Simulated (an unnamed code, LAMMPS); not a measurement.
# Amorphous poly(vinyl chloride) (as short chains C22Cl10H36) at 300 K (136 atoms): cheaper and dearer calculations compared, part 2 of 2

Aim: see how far forces, energy, pressure and gap of amorphous poly(vinyl chloride) (as short chains C22Cl10H36) at 300 K (136 atoms) move when the settings change, and what each change costs. A setting counts as converged where the r.m.s. difference of forces stays under 1 % of the r.m.s. force.

unnamed code; Kohn-Sham DFT, PBE+D3(BJ), PAW (set soft_2), plane waves.

The cell: 44 C, 20 Cl and 72 H. The network of contacts between molecules at the start is that of the classical potential that made the cell. The density was typed from a rule of thumb and may lie off the real one at this temperature. Sampling is at Γ alone, for a cell whose shortest periodic width is 12 Å.

So far. Step 10 (A changed input): The fault in the input: levels asked of a truncated density matrix (support_functions.accuracy = "low" and support_functions.density_matrix.truncated = {}). The fix is to ask for no levels or populations, or keep the full density matrix. Step 11 (With basis.ecutrho_ratio = 9): Forces differ from the reference by 0.003 meV/Å r.m.s., 4.0e-4 % of their size.

## Step 13: The reference in detail

The comparisons rest on this run, so its electronic structure is set out here.

Length of the force by element:

```
element  coordination  atoms  mean length of the force (eV/Å)  spread  least  most
      C           all     44                             1.82   0.896  0.432  4.52
     Cl           all     20                             1.01   0.605  0.151  2.17
      H           all     72                             1.04   0.509  0.211  2.32
```

Intrinsic-atomic-orbital charges by element:

```
element  coordination  atoms  mean charge (e)  spread   least     most
      C           all     44           -0.245   0.140  -0.545  -0.0757
     Cl           all     20           -0.112  0.0208  -0.162  -0.0761
      H           all     72            0.181  0.0139   0.144    0.203
```

States in the cell by windows of 1 eV, zero at the Fermi level; the larger projections on atomic orbitals stand beside the total:

```
from (eV)  to (eV)  total   C p  Cl p   H s
      -10       -9    3.0   1.1   0.3   0.7
       -9       -8   29.1  18.5   4.1   4.5
       -8       -7   31.9  19.8   5.8   4.5
       -7       -6   31.9  18.9   6.1   5.8
       -6       -5   47.8  25.3  11.1  10.3
       -5       -4   38.9  19.0   9.5   9.9
       -4       -3   56.3   7.2  45.0   3.1
       -3       -2   23.7   4.1  18.2   1.1
       -2        2    0.0   0.0   0.0   0.0
        2        3   10.8   3.3   2.6   1.4
        3        4   35.2  10.2   7.2   5.8
        4        5   23.5   4.3   1.2   6.8
```

The curve was stored every 0.100 eV, coarse against its broadening of 0.08 eV, so these counts are rough.

Between -19 and -10 eV lie 125 more states.

The levels nearest the highest filled one (over half full), pooled over k-points and spins:

```
level less the highest filled one (eV)  occupation
                                -0.236           2
                                -0.162           2
                                -0.138           2
                               -0.0834           2
                               -0.0554           2
                                     0           2
                                  5.02           0
                                  5.24           0
                                  5.26           0
                                  5.33           0
                                  5.40           0
                                  5.53           0
```

Valence density in the bc plane at fractional x = 0.326, with atoms of C and Cl and H within 0.2 Å of it. It is the smooth field of the valence electrons, not physical close to the nuclei.

Ten even steps from '0' (0.0 e/Å³) to '9' (1.9 e/Å³), each cell a mean:
```
000100000000001110000000000013431
000000000000125542000000000013652
000000011000147752000000000003862
000000145100124541001210000001220
000000133100013432125730000000000
000000011000014764346520000000000
000000011000015975445410000000000
000001244310012321235531112100000
000002688731000000126875467410000
100003787731000000026786677410023
410001466410000000013432345421269
410000111100000000000000125644588
411000000000000000000000038975567
754420000000011100000000025632247
997630000001367631000000001100137
863210000002683872000000000000026
321000000001586852000000000000013
000000000000245420000000242000000
000000000000122110000000242000000
000000000002321112320000111000000
000000000001210015831000122112210
000000000000000002310002555556762
000000000000000000000014886689972
000000000000000000000001332235641
```
Columns run along b (11.6 Å), rows up along c (11.6 Å). Atoms in or near the plane, at fractional coordinates: C at (0.01, 0.38), C at (0.65, 0.61), C at (0.90, 0.06), Cl at (0.43, 0.33), H at (0.11, 0.40), H at (0.98, 0.56), H at (0.64, 0.81), H at (0.24, 0.84), H at (0.92, 0.88), H at (0.77, 0.25), H at (0.55, 0.14).

Electrostatic potential energy in the bc plane at fractional x = 0.326, with atoms of C and Cl and H within 0.2 Å of it. With pseudopotentials it is smooth inside the atoms' cores, unlike the true potential.

Ten even steps from '0' (-42 eV) to '9' (7 eV), each cell a mean:
```
999999999999999999999999999998778
999999999999986579999999999998668
999999998999973258999999999997248
999999952799986578998689999998679
999999976899998678984169999999999
999999999999985116865689999999999
999999999999985126754789999999999
999999866799998778877678988999999
999998400379999999973016744799999
899998300279999999972005511689986
699999744699999999987568766788862
799999999999999999999999985357512
799999999999999999999999973027523
357579999999998999999999986578875
005359999999742479999999999999961
137999999998400048999999999999983
889999999999500058999999999999998
999999999999865689999999746999999
999999999999988899999999857999999
999999999997789998789999989999999
999999999997799985169999888888899
999999999999999998789998644652258
999999999999999999999986433630038
999999999999999999999998877874478
```
Columns run along b (11.6 Å; values clipped at the 3rd and 97th percentile), rows up along c (11.6 Å). Atoms in or near the plane, at fractional coordinates: C at (0.01, 0.38), C at (0.65, 0.61), C at (0.90, 0.06), Cl at (0.43, 0.33), H at (0.11, 0.40), H at (0.98, 0.56), H at (0.64, 0.81), H at (0.24, 0.84), H at (0.92, 0.88), H at (0.77, 0.25), H at (0.55, 0.14).

Mean intrinsic-atomic-orbital charges: C -0.25, Cl -0.11, H +0.18 e. The largest share in the top eV of filled states is Cl p (79 % of the projected weight), and in the lowest eV of empty states C p (37 % of the projected weight).

## Step 14: Distances and neighbours

Bonds and neighbours are counted at the geometry of the runs.

Density 1.38 g/cm³, 11.59 Å³ an atom.

Pair distribution functions g(r), in bins of 0.2 Å:

```
r (Å)  total   H-H   H-C  H-Cl    C-C  C-Cl  Cl-Cl
 1.00   2.44  0.00  7.10  0.00   0.00  0.00   0.00
 1.20   1.64  0.00  4.77  0.00   0.00  0.00   0.00
 1.40   0.12  0.00  0.00  0.00   1.19  0.00   0.00
 1.60   1.18  0.35  0.00  0.00  10.35  0.00   0.00
 1.80   1.00  2.04  0.00  0.00   0.00  4.50   0.00
 2.00   0.42  0.12  1.13  0.00   0.00  0.00   0.00
 2.20   1.85  0.93  4.41  0.51   0.00  0.00   0.00
 2.40   0.94  1.71  0.38  1.30   1.18  0.00   0.00
 2.60   1.52  1.53  1.09  1.51   2.82  1.94   0.00
 2.80   1.34  1.08  1.42  2.32   0.00  1.96   0.00
 3.00   1.02  1.68  0.62  1.79   0.14  0.46   0.00
 3.20   0.71  0.84  0.41  1.27   0.51  0.90   0.00
 3.40   0.60  0.60  0.42  0.87   0.11  1.11   1.62
 3.60   0.72  0.50  0.52  1.51   0.05  1.30   1.46
 3.80   0.72  0.84  0.48  0.86   0.81  0.74   1.29
 4.00   0.74  0.57  0.84  0.68   0.70  0.89   1.56
 4.20   0.87  0.79  1.09  0.91   0.22  1.05   0.52
 4.40   0.85  0.92  0.79  0.81   0.44  1.18   1.94
 4.60   0.97  0.91  0.83  1.17   0.94  1.32   1.04
 4.80   0.94  1.05  0.92  0.77   0.56  1.42   0.81
 5.00   1.09  1.12  1.10  1.06   1.06  1.05   1.00
 5.20   1.09  1.17  1.07  1.11   1.17  0.87   0.93
 5.40   1.05  1.07  1.07  1.02   0.98  1.07   0.85
 5.60   0.99  0.96  0.92  0.98   1.28  0.98   1.31
```

Bonds by pair of elements; cutoffs follow the first minimum of g(r), held within bounds set by covalent radii, and pairs that aren't listed don't count as bonded:

```
pair A-B  cutoff (Å)  bonds  mean length (Å)  spread (Å)  shortest (Å)  B about A  A about B
     H-C        1.34     72             1.10       0.032          1.04          1       1.64
     C-C        1.85     42             1.53       0.029          1.46       1.91       1.91
    C-Cl        2.17     20             1.78       0.034          1.73      0.455          1
```

How many atoms have how many bonded neighbours:

```
element  mean   1   4
      C     4   0  44
     Cl     1  20   0
      H     1  72   0
```

With the cutoffs above, all C atoms have 4, all Cl atoms have 1 and all H atoms have 1 bonded neighbour.

A closer look about C70, which bears the longest force: 13 atoms, nearest first, numbered in the order of the input, with positions taken from that point.

```
atom      x      y      z  distance (Å)  bonds  intrinsic-atomic-orbital charge (e)     Fx     Fy  Fz (eV/Å)
 C70   0.00   0.00   0.00          0.00      4                                -0.31  -2.36   1.87      -3.38
H104   0.60   0.31   0.80          1.05      1                                 0.19   1.18   0.35       1.31
H105  -1.07   0.45   0.23          1.18      1                                 0.15   1.71  -1.10      -0.35
 C71   0.03  -1.47  -0.20          1.48      4                                -0.12  -1.40  -0.12       3.39
 C69   0.51   0.65  -1.34          1.57      4                                -0.47  -0.73   0.95       0.15
H106   0.92  -1.76  -0.66          2.09      1                                 0.19   1.61  -0.57      -0.87
H102   0.56   1.78  -1.10          2.16      1                                 0.16  -0.07  -1.50      -1.00
H101   1.53   0.27  -1.62          2.24      1                                 0.15  -0.44   0.31       0.36
H103  -0.18   0.38  -2.24          2.27      1                                 0.14   0.98   0.79       1.57
 C73   0.00  -2.04   1.24          2.39      4                                -0.31   2.89  -0.47       0.17
H107   0.98  -1.65   1.73          2.58      1                                 0.16  -1.52  -0.01      -0.56
H108  -0.84  -1.73   1.86          2.68      1                                 0.19  -0.29   0.13      -0.17
Cl72  -1.27  -2.08  -1.23          2.73      1                                -0.10  -0.53  -0.18      -0.40
```

The column of bonds counts only the pairs H-C within 1.34 Å, C-C within 1.85 Å, C-Cl within 2.17 Å; other neighbours, such as metal atoms beside each other in a compound, aren't counted, and periodic images can show an atom twice.

## Step 15: Results

```yaml
free_energy_per_atom: -248.5539 eV/atom
pressure: 1.681 GPa
r_m_s_force_component: 0.8649 eV/Å
spacing_of_highest_filled_and_lowest_empty_level: 5.019 eV
wall_time_of_the_8_dft_runs: 4.6 min
```

**Reading.** No finished run tests a higher cutoff or a denser k-mesh on its own, so convergence there is open. Of the numerical variants, basis.ecutrho_ratio = 9 (4.0e-4 %) and support functions low (0.63 %) stay within 1 % of the reference; cutoff 200 eV (58 %) lies over 1 %. Among the changes of functional, dispersion, potentials or spin set against this reference, functional PBEsol+D3(BJ) moves the forces most, by 136 meV/Å r.m.s. (16 %). At 136 atoms the run with support functions low takes roughly 3.8 times the time of plane waves (whose run also made extra analyses, so the like-for-like ratio is larger), in 10 SCF cycles against 8. Differences between support functions and plane waves include what basis error the plane-wave run still has.

Between filled and empty levels lie 5.02 eV (at Γ alone); a semilocal functional tends to put such gaps too low. In a disordered cell it changes from sample to sample, and tail or defect levels can set it. With the cutoffs above, all C atoms have 4, all Cl atoms have 1 and all H atoms have 1 bonded neighbour.

Caveats: The force components of 0.86 eV/Å r.m.s. come partly from thermal motion and partly from the difference between the classical potential and DFT, above all in bond lengths inside molecules. The pressure of 1.7 GPa is that of one thermal frame, in which the classical model's bond lengths enter as well as the volume, without the kinetic term and with the strain of bonds inside molecules.

Measured cost of this study's runs, whether or not they are used above (H18C11Cl5, 136 atoms), on shared hosts:

| program | run | level | k-mesh | cutoff | hardware | runs | wall time |
| --- | --- | --- | --- | --- | --- | --- | --- |
| unnamed code | SCF and DOS | PBE+D3(BJ) | 1×1×1 | 420 eV | 4 threads of Arm Neoverse V2 | 2 | 18 to 20 s each |
| unnamed code | SCF and DOS | revPBE+D3(BJ) | 1×1×1 | 420 eV | 4 threads of Arm Neoverse V2 | 1 | 19 s |
| unnamed code | SCF and DOS (altered settings) | PBE+D3(BJ) | 1×1×1 | 200 eV | 4 threads of Arm Neoverse V2 | 1 | 8.1 s |
| unnamed code | SCF and DOS | PBE+D3(BJ), low-accuracy support functions | 1×1×1 | 420 eV | 4 threads of Arm Neoverse V2 | 1 | 68 s |
| unnamed code | SCF and DOS | PBE+D4 | 1×1×1 | 420 eV | 4 threads of Arm Neoverse V2 | 1 | 19 s |
| unnamed code | SCF and DOS | PBEsol+D3(BJ) | 1×1×1 | 420 eV | 4 threads of Arm Neoverse V2 | 1 | 18 s |
| unnamed code | SCF and DOS | PBE+D3(BJ) | 1×1×1 | 930 eV | 4 threads of Arm Neoverse V2 | 1 | 1.7 min |

[Logs are printed without paths, hosts, clocks, repeated set-up lines and the standing remarks that a program may print on its own settings, such as how far it seeks lower states.]

[Hosts, paths, dates, database ids (printed as entryN), source tags and the programs' standing remarks are cut or masked in the printed files.]
